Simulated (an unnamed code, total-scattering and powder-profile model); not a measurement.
## The PDF of CuNi2S2

Space group I4/mmm (no. 139), a = 3.5687 Å, c = 11.4399 Å.

```
site  atom    x    y       z
  2a    Cu    0    0       0
  4d    Ni  1/2    0     1/4
  4e     S  1/2  1/2  0.1296
```

A made-up structure: cell and coordinates come from a PBE relaxation of a made-up starting structure.

G(r) = 4πr[ρ(r) − ρ₀] is calculated in real space: each pair gives a Gaussian of variance (Ui + Uj)(1 − δ₂/r² + Qbroad²r²) and weight bi bj/⟨b⟩², damped by exp(−(Qdamp r)²/2) and cut at Qmax. Settings: X-ray weights (bi = Z), Uiso Cu 0.012, Ni 0.0095, S 0.0144 Å², Qmax 18 Å⁻¹, Qdamp 0.045 Å⁻¹, Qbroad 0.017 Å⁻¹, δ₂ 1 Å², r up to 22.0 Å, spherical particle of diameter 20 Å.

Predict G(r) up to 22 Å.

| maximum (Å) | G (Å⁻²) | heaviest pairs near it |
| --- | --- | --- |
| 2.34 | 1.5 | Ni–S 2.254 Å, 4 per Ni on average |
| 2.93 | 0.1 | Cu–S 2.927 Å, 8 per Cu on average |
| 3.45 | 2.2 | Cu–Ni 3.371 Å, 8 per Cu on average; Ni–Ni 3.569 Å, 4 per Ni on average; Cu–Cu 3.569 Å, 4 per Cu on average |
| 4.21 | 0.0 | Ni–S 4.221 Å, 8 per Ni on average |

Weights bi bj/⟨b⟩² an atom pair: Cu–Cu 1.54, Cu–Ni 1.48, Cu–S 0.85, Ni–Ni 1.43, Ni–S 0.82, S–S 0.47.

Further pairs under 3.3 Å, not among the heaviest above: Ni–Ni 2.523 Å, 4 per Ni; S–S 2.965 Å, 1 per S.

Maxima of clear prominence from the shortest distance on, r in Å (G in Å⁻²): 2.34 (1.5), 2.93 (0.1), 3.45 (2.2), 4.21 (0.0), 4.92 (2.0), 5.75 (1.3), 7.05 (0.0), 7.98 (2.9), 9.41 (1.0), 9.99 (0.2), 10.73 (0.7), 11.88 (0.4), 12.71 (0.4), 13.88 (0.4), 14.71 (0.4).

r (Å), G (Å⁻²) and a bar:
```
     1.00      -0.79 #####
     1.40      -1.06 ####
     1.60      -1.24 ##
     2.00      -0.92 #####
     2.20       1.03 ##################
     2.60       0.41 ##############
     2.80      -0.29 #########
     3.20      -0.17 ##########
     3.40       2.05 #########################
     3.80      -1.26 ##
     4.00      -1.40 #
     4.40      -0.99 ####
     4.60      -1.12 ###
     5.00       1.54 #####################
     5.20      -1.33 ##
     5.60       0.71 ################
     5.80       1.25 ###################
     6.20       0.41 ##############
     6.40      -0.52 #######
     6.80      -0.45 ########
     7.00      -0.04 ##########
     7.40      -1.02 ####
     7.60       0.04 ###########
     8.00       2.87 ##############################
     8.40      -1.61 
     8.60      -1.44 #
     9.00       0.10 ###########
     9.20       0.58 ###############
     9.60       0.20 ############
     9.80      -0.21 #########
    10.20      -0.23 #########
    10.40      -0.67 ######
    10.80       0.55 ##############
    11.00      -0.74 ######
    11.40       0.23 ############
    11.60      -0.03 ###########
    12.00       0.19 ############
    12.20      -0.23 #########
    12.60       0.32 #############
    12.80       0.31 #############
    13.20      -0.57 #######
    13.40      -0.09 ##########
    13.80       0.35 #############
    14.00       0.24 ############
    14.40      -0.13 ##########
    14.60       0.24 ############
    15.00      -0.25 #########
    15.40      -0.03 ###########
    15.60       0.01 ###########
    16.00       0.04 ###########
    16.20       0.05 ###########
    16.60      -0.03 ###########
    16.80       0.06 ###########
    17.20       0.03 ###########
    17.40      -0.06 ##########
    17.80      -0.01 ###########
    18.00       0.01 ###########
    18.40      -0.01 ###########
    18.60       0.01 ###########
    19.00       0.01 ###########
    19.20       0.00 ###########
    19.60       0.00 ###########
    19.80       0.00 ###########
    20.20       0.00 ###########
    20.40       0.00 ###########
    20.80       0.00 ###########
    21.00       0.00 ###########
    21.40       0.00 ###########
    21.60       0.00 ###########
    22.00       0.00 ###########
```

Cost of the run (unnamed code, cell relaxation, PBE, spin-polarised, CuNi2S2, 5 atoms, k-mesh 11×11×11, cutoff 420 eV): 1.9 min of wall time on 4 threads of Arm Neoverse V1, shared host.

[Logs are printed without paths, hosts, clocks, repeated set-up lines and the standing remarks that a program may print on its own settings, such as how far it seeks lower states.]

[A formula made up here can match a known compound.]
